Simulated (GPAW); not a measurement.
# S K-edge XANES of zinc-blende (ZnS)₁₋ₓ(CdS)ₓ at x = 0.25, part 2 of 3

Aim: the S K edge in zinc-blende (ZnS)₁₋ₓ(CdS)ₓ at x = 0.25, one member of a composition series.

GPAW 26.7.0; X-ray absorption from dipole matrix elements to empty bands, plane-wave PAW PBE.

So far. Step 3 (The field without a hole): The mesh shows a gap of 1.67 eV. The excited electron is kept all the same, so that all members of the series, with or without a gap, are treated alike.

## 5. Spectrum with XCH, S atom 4

The holes are 7.8 Å apart. In GPAW the data set carries the hole's charge, so charge=0 means a charged cell and charge=-1 a neutral one. The excited electron is kept in the cell, where it fills the lowest empty states and screens the hole. After the field has converged, empty bands are computed with the density fixed and the dipole matrix elements are summed.

The absorber has 3 Zn at 2.35 Å and 1 Cd at 2.49 Å (distorted tetrahedral).

File xas.py:

```python
import numpy as np
from ase import Atoms
from ase.parallel import parprint, paropen
from gpaw import GPAW, PW, FermiDirac, Mixer, MixerDif, setup_paths
from gpaw.test import gen
setup_paths.insert(0, '.')
gen('S', name='fch1s', xcname='PBE', corehole=(1, 0, 1), write_xml=True)
from gpaw.mpi import world
world.barrier()

atoms = Atoms('ZnSZnSZnSCdSZnSZnSZnSCdS',
    cell=[[0, 5.5125, 5.5125],
     [5.5125, 0, 5.5125],
     [5.5125, 5.5125, 0]],
    scaled_positions=[[0.9998594, 0.00075, 0.9984545],
     [0.1243513, 0.1251575, 0.1243739],
     [0.9986238, 0.0030415, 0.4977733],
     [0.132388, 0.1064383, 0.6290051],
     [0.9997849, 0.498344, 0.0014661],
     [0.1305435, 0.6307761, 0.1068498],
     [0.0025263, 0.4979731, 0.49853],
     [0.1118077, 0.6390541, 0.637732],
     [0.499048, 0.9989721, 0.0001076],
     [0.6249732, 0.1244244, 0.1236565],
     [0.5013297, 0.999201, 0.4965245],
     [0.6305451, 0.1052036, 0.6303717],
     [0.4987889, 0.4980188, 0.0027808],
     [0.6310088, 0.6294278, 0.1076138],
     [0.5011559, 0.496756, 0.4995685],
     [0.6126135, 0.635769, 0.6385569]],
    pbc=True)
atoms.calc = calc = GPAW(legacy_gpaw=True, mode=PW(400, force_complex_dtype=True), xc='PBE', setups={3: 'fch1s'},
    kpts={'size': (3, 3, 3), 'gamma': True}, occupations=FermiDirac(0.04),
    charge=-1, mixer=Mixer(0.1, 5, 50), maxiter=150,
    convergence={'density': 0.0001, 'eigenstates': 1e-6}, txt='scf.txt')
energy = atoms.get_potential_energy() + calc.get_reference_energy()
ef = calc.get_fermi_level()
out = dict(energy=energy, fermi=ef, forces=atoms.get_forces().tolist())
parprint(f'all-electron energy {energy:.4f} eV, Fermi level {ef:.4f} eV')
ev = np.array([[calc.get_eigenvalues(k, s) for k in range(len(calc.get_ibz_k_points()))] for s in range(calc.get_number_of_spins())])
out['homo'], out['lumo'], out['counts'] = ev[ev < ef].max(), ev[ev > ef].min(), sorted(set((ev < ef).sum((0, 2)).tolist()))
out['filled'] = (ev[:, 0] < ef).sum(1).tolist()

from ase.units import Ha
from gpaw.xas import dipole_matrix_elements
nb = int(calc.get_number_of_electrons() / 2) + 172
top, nb = nb, nb + 8 + nb // 12
nscf = calc.fixed_density(kpts={'size': (4, 4, 4), 'gamma': True}, nbands=nb,
    convergence={'bands': top, 'eigenstates': 5e-3}, maxiter=60, txt='nscf.txt')
cell = atoms.cell.array
ops = [cell.T @ U.T @ np.linalg.inv(cell.T) for U in nscf.wfs.kd.symmetry.op_scc]
filled = [72]  # bands filled in the ground state, by spin
E = np.arange(-6, 30, 0.1)
fwhm = np.interp(E, [4, 25], [0.9, 3.5])
Y, X, zero, highest = 0, 0, 1e9, 1e9
for spin in range(nscf.get_number_of_spins()):
    wfs = nscf.wfs
    mine = wfs.bd.get_slice()  # this rank's bands
    A = dipole_matrix_elements(wfs.setups[3])
    eps = np.zeros((wfs.kd.nibzkpts, nb))
    d = np.zeros((3, A.shape[1], wfs.kd.nibzkpts, nb), complex)
    for kpt in wfs.kpt_u:
        if kpt.s == spin and 3 in kpt.P_ani:
            eps[kpt.k, mine] = kpt.eps_n * Ha
            d[:, :, kpt.k, mine] = (kpt.weight * wfs.nspins / 2) ** 0.5 * np.inner(A, kpt.P_ani[3])
    world.sum(eps)
    world.sum(d)
    T = np.einsum('amkn,bmkn->abkn', d, d.conj()).real
    T = sum(np.einsum('ai,ijkn,bj->abkn', R, T, R) for R in ops) / len(ops)
    empty = np.ones_like(eps, bool) & (np.arange(nb) >= filled[spin])
    zero, highest = min(zero, eps[empty].min()), min(highest, eps[:, top - 1].min())
    lines = [(eps, T, empty)] if spin == 0 else lines + [(eps, T, empty)]
for eps, T, empty in lines:
    f = np.einsum('aakn->akn', T).reshape(3, -1)
    x = eps.ravel() - zero
    w = np.interp(x, E, fwhm) / 2.35482
    g = np.exp(-0.5 * ((E[:, None] - x) / w) ** 2) / (w * (2 * np.pi) ** 0.5)
    Y = Y + (f * empty.ravel()) @ g.T
    X = X + (f * ~empty.ravel()) @ g.T
out.update(E=E.round(2).tolist(), xas=Y.tolist(), xes=X.tolist(), zero=zero, valid=highest - zero, nk=len(eps), nb=nb)
for i in range(0, len(E), 10):
    parprint(f'{E[i]:7.2f}', *(f'{v:10.3e}' for v in Y[:, i]))
import json
with paropen('out.json', 'w') as f:
    json.dump(out, f)
```

The run is started by

```console
> OMP_NUM_THREADS=1 mpirun -n 4 gpaw python xas.py
```

Numbers of over 12 decimals in the logs are rounded to 6 here.

Log:

```text
Input parameters:
  charge: -1
  convergence: {density: 0.0001,
                eigenstates: 1e-06}
  kpts: {gamma: True,
         size: (3, 3, 3)}
  maxiter: 150
  mixer: {backend: pulay,
          beta: 0.1,
          method: separate,
          nmaxold: 5,
          weight: 50}
  mode: {ecut: 400.0,
         force_complex_dtype: True,
         name: pw}
  occupations: {fixmagmom: False,
                name: fermi-dirac,
                width: 0.04}
  setups: {3: fch1s}
  xc: PBE

Initialize ...

[... PAW data sets ...]

Reference energy: -681881.009942  # eV

Spin-paired calculation

[... convergence settings ...]
Symmetries present (total): 1
  [... symmetry matrices ...]

27 k-points: 3 x 3 x 3 Monkhorst-Pack grid
14 k-points in the irreducible part of the Brillouin zone
       k-points in crystal coordinates                weights
   0:     0.00000000    0.00000000    0.00000000          1/27
   1:     0.00000000    0.00000000    0.33333333          2/27
   2:     0.00000000    0.33333333   -0.33333333          2/27
   3:     0.00000000    0.33333333    0.00000000          2/27
   4:     0.00000000    0.33333333    0.33333333          2/27
   5:     0.33333333   -0.33333333   -0.33333333          2/27
   6:     0.33333333   -0.33333333    0.00000000          2/27
   7:     0.33333333   -0.33333333    0.33333333          2/27
   8:     0.33333333    0.00000000   -0.33333333          2/27
   9:     0.33333333    0.00000000    0.00000000          2/27
          ...
  13:     0.33333333    0.33333333    0.33333333          2/27

Wave functions: Plane wave expansion
  Cutoff energy: 400.000 eV
  Number of coefficients (min, max): 6051, 6108
  Pulay-stress correction: 0.000000 eV/Ang^3 (de/decut=0.000000)
  Using FFTW library
  Wavefunction extrapolation:
    Improved wavefunction reuse through dual PAW basis

Occupation numbers: Fermi-Dirac:
  width: 0.0400  # eV

Eigensolver
   Davidson(niter=2)

Densities:
  Coarse grid: 36*36*36 grid
  Fine grid: 72*72*72 grid
  Total Charge: 0.000000

Density mixing:
  Method: separate
  Backend: pulay
  Linear mixing parameter: 0.1
  old densities: 5
  Width of damping distribution: 1.1
  Damping of long wavelength oscillations: 50

[... Hamiltonian set-up ...]
Number of atoms: 16
Number of atomic orbitals: 104
Number of bands in calculation: 91
Number of valence electrons: 145
Bands to converge: occupied

... initialized

Initializing position-dependent things.

Density initialized from atomic densities
Creating initial wave functions:
  91 bands from LCAO basis set

             Zn        Zn  Zn
               Zn Zn    S
               S
                    Cd
                 S
         S Zn          S

              S
                  Cd
               S
       S

Atomic positions and initial magnetic moments

Positions:
   0 Zn     5.508115   11.015705    5.515859    ( 0.0000,  0.0000,  0.0000)
   1 S      1.375542    1.371098    1.375417    ( 0.0000,  0.0000,  0.0000)
   2 Zn     2.760742    8.248889    5.521680    ( 0.0000,  0.0000,  0.0000)
   3 S      4.054132    4.197179    1.316530    ( 0.0000,  0.0000,  0.0000)
   4 Zn     2.755203    5.519396    8.258436    ( 0.0000,  0.0000,  0.0000)
   5 S      4.066163    1.308631    4.196774    ( 0.0000,  0.0000,  0.0000)
   6 Cd     5.493223    2.762073    2.759003    ( 0.0000,  0.0000,  0.0000)
[...]
13 S      4.062942    4.071657    6.948157    ( 0.0000,  0.0000,  0.0000)
  14 Cd     5.492239    5.516493    5.500989    ( 0.0000,  0.0000,  0.0000)
  15 S      7.024722    6.897077    6.881709    ( 0.0000,  0.0000,  0.0000)

Unit cell:
           periodic     x           y           z      points  spacing
  1. axis:    yes    0.000000    5.512500    5.512500    36     0.1768
  2. axis:    yes    5.512500    0.000000    5.512500    36     0.1768
  3. axis:    yes    5.512500    5.512500    0.000000    36     0.1768

  Lengths:   7.795852   7.795852   7.795852
  Angles:   60.000000  60.000000  60.000000

Effective grid spacing dv^(1/3) = 0.1929

iter:   1   -67.537859
iter:   2   -66.183542   -0.39  -1.21
iter:   3   -63.198022   -0.91  -1.27
iter:   4   -63.241662   -1.74  -1.56
iter:   5   -63.284140   -2.03  -1.59
iter:   6   -63.178390   -2.57  -2.00
iter:   7   -63.161588   -2.76  -2.31
iter:   8   -63.164913c  -3.44  -2.73
iter:   9   -63.163979c  -3.55  -2.92
iter:  10   -63.162564c  -4.93  -3.09
iter:  11   -63.162170c  -4.78  -3.32
iter:  12   -63.162339c  -5.41  -3.55
iter:  13   -63.162228c  -5.00  -3.63
iter:  14   -63.162224c  -6.11c -3.85
iter:  15   -63.162216c  -6.24c -4.12c

Converged after 15 iterations.

Dipole moment: (-29.651847, -26.954442, -27.178134) |e|*Ang

Energy contributions relative to reference atoms: (reference = -681881.009942)

Kinetic:       +136.755450
Potential:     -122.861703
External:        +0.000000
XC:             -77.402479
Entropy (-ST):   -0.014876
Local:           +0.353955
SIC:             +0.000000
--------------------------
Free energy:    -63.169654
Extrapolated:   -63.162216

Showing only first 2 kpts
 Kpt  Band  Eigenvalues  Occupancy
  0    70      3.73389    2.00000
  0    71      3.74746    2.00000
  0    72      5.13896    2.00000
  0    73      6.56499    1.79678

  1    70      3.43527    2.00000
  1    71      3.51428    2.00000
  1    72      6.21878    1.99996
[...]
Fermi level: 6.65217

No gap
No difference between direct/indirect transitions

Forces in eV/Ang:
  0 Zn    0.72304    0.60117   -0.60605
  1 S    -0.01482    0.00852    0.02750
  2 Zn   -0.60382   -0.72555   -0.55239
  3 S    -0.18365    0.21388   -0.19951
  4 Zn    0.04485   -0.00157   -0.10656
  5 S    -0.01780   -0.07858    0.08404
  6 Cd    0.55050   -0.58473    0.58088
[...]
13 S     0.00195   -0.02171    0.01534
 14 Cd   -0.10174   -0.03835    0.03908
 15 S     0.06133   -0.07154   -0.01111
Scalar-relativistic atomic PBE calculation for S (Sulfur, Z=16)
Core hole in 1s state (1s occupation: 1.0)
450 radial gridpoints.
|------------------------------------------------|
|------------------------------------------------|
[... the atom generator's iteration count ...]

Energy contributions:
-------------------------
Kinetic:     +308.185547
XC:           -20.950884
Potential:   -594.586668
-------------------------
Total:       -307.352006

state      eigenvalue         ekin         rmax
-----------------------------------------------
1s^1.0 :   -94.934283   126.064227        0.062
2s^2.0 :    -9.388817    20.721762        0.372
2p^6.0 :    -7.534702    20.423216        0.303
3s^2.0 :    -1.143740     3.483173        1.293
3p^4.0 :    -0.718992     2.793039        1.390
-----------------------------------------------
(units: Bohr and Hartree)

Generating PAW setup
Kinetic energy of the core from tauc = 290.824512
Cutoffs:
rc(s)=1.840
rc(p)=1.850
rc(d)=1.700
rc(vbar)=1.720
rc(comp)=1.430
rc(nct)=1.850

Kinetic energy of the core states: 290.047046
Charge: 1.0
Core electrons: 9.0
Valence electrons: 6.0
Pseudo-core charge: 0.024184
Shape function alpha=4.890
Pseudo-electron charge 6.375793
state    eigenvalue         norm
--------------------------------
3s(2) :    -1.143740     1.241181
*s    :    -0.143740
3p(4) :    -0.718992     0.967312
*p    :     0.281008
*d    :     0.000000
--------------------------------

Diagonalizing with gridspacing h=0.050

state   all-electron     PAW
-------------------------------
3s:      -1.143740    -1.144551
3p:      -0.718992    -0.719674
*d:                   -0.150764
*f:                   -0.016520
-------------------------------
all-electron energy -681944.1722 eV, Fermi level 6.6522 eV
[...]
27.00  2.891e-06  2.932e-06  2.924e-06
  28.00  2.838e-06  2.887e-06  2.877e-06
  29.00  2.528e-06  2.571e-06  2.559e-06
```

Run time: 4.1 min. Hardware: 4 MPI ranks of Intel Xeon at 2.60GHz (Ice Lake), shared host; peak memory 0.78 GiB; 17 min of CPU time.

The S K spectrum, S atom 4, excited-electron core hole (neutral cell) (energy from the bottom of the conduction band, which holds the excited electron; intensity scaled to a mean of 1 over the first 20 eV):

| E (eV) | isotropic | ε ∥ x | ε ∥ y |
| --- | --- | --- | --- |
| -2.0 | 0.00 | 0.00 | 0.00 |
| -1.4 | 0.00 | 0.00 | 0.00 |
| -0.8 | 0.00 | 0.00 | 0.00 |
| -0.2 | 0.00 | 0.00 | 0.00 |
| 0.4 | 0.07 | 0.07 | 0.07 |
| 1.0 | 0.31 | 0.31 | 0.32 |
| 1.6 | 0.92 | 0.89 | 0.95 |
| 2.2 | 1.68 | 1.66 | 1.70 |
| 2.8 | 1.91 | 2.00 | 1.87 |
| 3.4 | 1.64 | 1.64 | 1.64 |
| 4.0 | 1.65 | 1.69 | 1.62 |
| 4.6 | 1.26 | 1.28 | 1.24 |
| 5.2 | 1.14 | 1.10 | 1.16 |
| 5.8 | 1.55 | 1.53 | 1.57 |
| 6.4 | 1.73 | 1.72 | 1.73 |
| 7.0 | 1.40 | 1.38 | 1.40 |
| 7.6 | 1.06 | 1.06 | 1.07 |
| 8.2 | 0.95 | 0.96 | 0.95 |
| 8.8 | 0.92 | 0.92 | 0.92 |
| 9.4 | 0.79 | 0.79 | 0.79 |
| 10.0 | 0.59 | 0.60 | 0.59 |
| 10.6 | 0.49 | 0.48 | 0.49 |
| 11.2 | 0.52 | 0.51 | 0.52 |
| 11.8 | 0.62 | 0.62 | 0.62 |
| 12.4 | 0.75 | 0.75 | 0.75 |
| 13.0 | 0.91 | 0.92 | 0.91 |
| 13.6 | 1.07 | 1.07 | 1.07 |
| 14.2 | 1.16 | 1.17 | 1.16 |
| 14.8 | 1.19 | 1.20 | 1.18 |
| 15.4 | 1.15 | 1.17 | 1.15 |
| 16.0 | 1.06 | 1.07 | 1.06 |
| 16.6 | 0.95 | 0.95 | 0.95 |
| 17.2 | 0.84 | 0.84 | 0.84 |
| 17.8 | 0.76 | 0.76 | 0.76 |
| 18.4 | 0.70 | 0.70 | 0.70 |
| 19.0 | 0.68 | 0.67 | 0.68 |
| 19.6 | 0.67 | 0.66 | 0.68 |
| 20.2 | 0.69 | 0.68 | 0.69 |
| 20.8 | 0.72 | 0.71 | 0.72 |
| 21.4 | 0.74 | 0.74 | 0.74 |
| 22.0 | 0.76 | 0.77 | 0.76 |
| 22.6 | 0.77 | 0.78 | 0.77 |
| 23.2 | 0.78 | 0.79 | 0.77 |
| 23.8 | 0.79 | 0.81 | 0.78 |
| 24.4 | 0.84 | 0.85 | 0.83 |
| 25.0 | 0.91 | 0.92 | 0.90 |
| 25.6 | 1.00 | 1.01 | 1.00 |
| 26.2 | 1.10 | 1.09 | 1.10 |
| 26.8 | 1.16 | 1.15 | 1.17 |
| 27.4 | 1.18 | 1.17 | 1.19 |
| 28.0 | 1.16 | 1.14 | 1.16 |

Main maxima below 24 eV (height): 2.8 eV (1.91), 4.0 eV (1.65), 6.3 eV (1.74) and 14.8 eV (1.19). A K edge sees empty p states on the absorber.

The total-energy difference is 2484.28 eV. One term is added: -16.94 eV, since the hole is spin-paired here and a spin-polarised one costs that much less in the free atom (computed apart). The photon energy is then 2467.34 eV. The functional leaves an error of a few eV in such absolute values.

## 6. Reference energy of the cell

The absorbing element, whose data set is made anew, changes for the next run, so it gets a reference energy of its own.

File scf.py:

```python
import numpy as np
from ase import Atoms
from ase.parallel import parprint, paropen
from gpaw import GPAW, PW, FermiDirac, Mixer, MixerDif, setup_paths
from gpaw.test import gen
setup_paths.insert(0, '.')
gen('Zn', name='nch1s', xcname='PBE', corehole=(1, 0, 0), write_xml=True)
from gpaw.mpi import world
world.barrier()

atoms = Atoms('ZnSZnSZnSCdSZnSZnSZnSCdS',
    cell=[[0, 5.5125, 5.5125],
     [5.5125, 0, 5.5125],
     [5.5125, 5.5125, 0]],
    scaled_positions=[[0.9998594, 0.00075, 0.9984545],
     [0.1243513, 0.1251575, 0.1243739],
     [0.9986238, 0.0030415, 0.4977733],
     [0.132388, 0.1064383, 0.6290051],
     [0.9997849, 0.498344, 0.0014661],
     [0.1305435, 0.6307761, 0.1068498],
     [0.0025263, 0.4979731, 0.49853],
     [0.1118077, 0.6390541, 0.637732],
     [0.499048, 0.9989721, 0.0001076],
     [0.6249732, 0.1244244, 0.1236565],
     [0.5013297, 0.999201, 0.4965245],
     [0.6305451, 0.1052036, 0.6303717],
     [0.4987889, 0.4980188, 0.0027808],
     [0.6310088, 0.6294278, 0.1076138],
     [0.5011559, 0.496756, 0.4995685],
     [0.6126135, 0.635769, 0.6385569]],
    pbc=True)
atoms.calc = calc = GPAW(legacy_gpaw=True, mode=PW(400, force_complex_dtype=True), xc='PBE', setups={0: 'nch1s'},
    kpts={'size': (3, 3, 3), 'gamma': True}, occupations=FermiDirac(0.02),
    charge=0, mixer=Mixer(0.1, 5, 50), maxiter=150,
    convergence={'density': 0.0001, 'eigenstates': 1e-6}, txt='scf.txt')
energy = atoms.get_potential_energy() + calc.get_reference_energy()
ef = calc.get_fermi_level()
out = dict(energy=energy, fermi=ef, forces=atoms.get_forces().tolist())
parprint(f'all-electron energy {energy:.4f} eV, Fermi level {ef:.4f} eV')
ev = np.array([[calc.get_eigenvalues(k, s) for k in range(len(calc.get_ibz_k_points()))] for s in range(calc.get_number_of_spins())])
out['homo'], out['lumo'], out['counts'] = ev[ev < ef].max(), ev[ev > ef].min(), sorted(set((ev < ef).sum((0, 2)).tolist()))
out['filled'] = (ev[:, 0] < ef).sum(1).tolist()
import json
with paropen('out.json', 'w') as f:
    json.dump(out, f)
```

The run is started by

```console
> OMP_NUM_THREADS=1 mpirun -n 4 gpaw python scf.py
```

Log:

```text
Input parameters:
  convergence: {density: 0.0001,
                eigenstates: 1e-06}
  kpts: {gamma: True,
         size: (3, 3, 3)}
  maxiter: 150
  mixer: {backend: pulay,
          beta: 0.1,
          method: separate,
          nmaxold: 5,
          weight: 50}
  mode: {ecut: 400.0,
         force_complex_dtype: True,
         name: pw}
  occupations: {fixmagmom: False,
                name: fermi-dirac,
[...]
*s    :     0.780349
4p(0) :    -0.041035     1.007410
*p    :     0.958965
3d(10):    -0.372700     0.153765
*d    :     0.627300
--------------------------------

Diagonalizing with gridspacing h=0.050

state   all-electron     PAW
-------------------------------
4s:      -0.219651    -0.219820
4p:      -0.041035    -0.041071
3d:      -0.372700    -0.373322
*f:                    0.071886
-------------------------------
all-electron energy -684428.4571 eV, Fermi level 4.2440 eV
[key lines of the parts left out:]
Converged after 14 iterations.
Dipole moment: (-29.612637, -26.924588, -26.944247) |e|*Ang
Free energy:    -53.300603
Fermi level: 4.24396
```

The job ended after 52 s (4 MPI ranks; peak memory 0.35 GiB).

Reference energy: -684428.457 eV with the cores included.

(Part 2 of 3 ends here.)

[Banner, clock and machine lines of the logs are left out without a mark of their own.]

[Logs are printed without paths, hosts, clocks, repeated set-up lines and the standing remarks that a program may print on its own settings, such as how far it seeks lower states.]

[Hosts, paths, dates, database ids (printed as entryN), source tags and the programs' standing remarks are cut or masked in the printed files.]

[Lists of maxima count a maximum above −3 eV only where it reaches 4 % of the highest in the window and stands out from its surroundings by 2 % of it (1.5 % where it reaches 55 %); shoulders and weaker maxima are passed over, and of the rest the first, up to two pre-edge ones and the few strongest are named.]
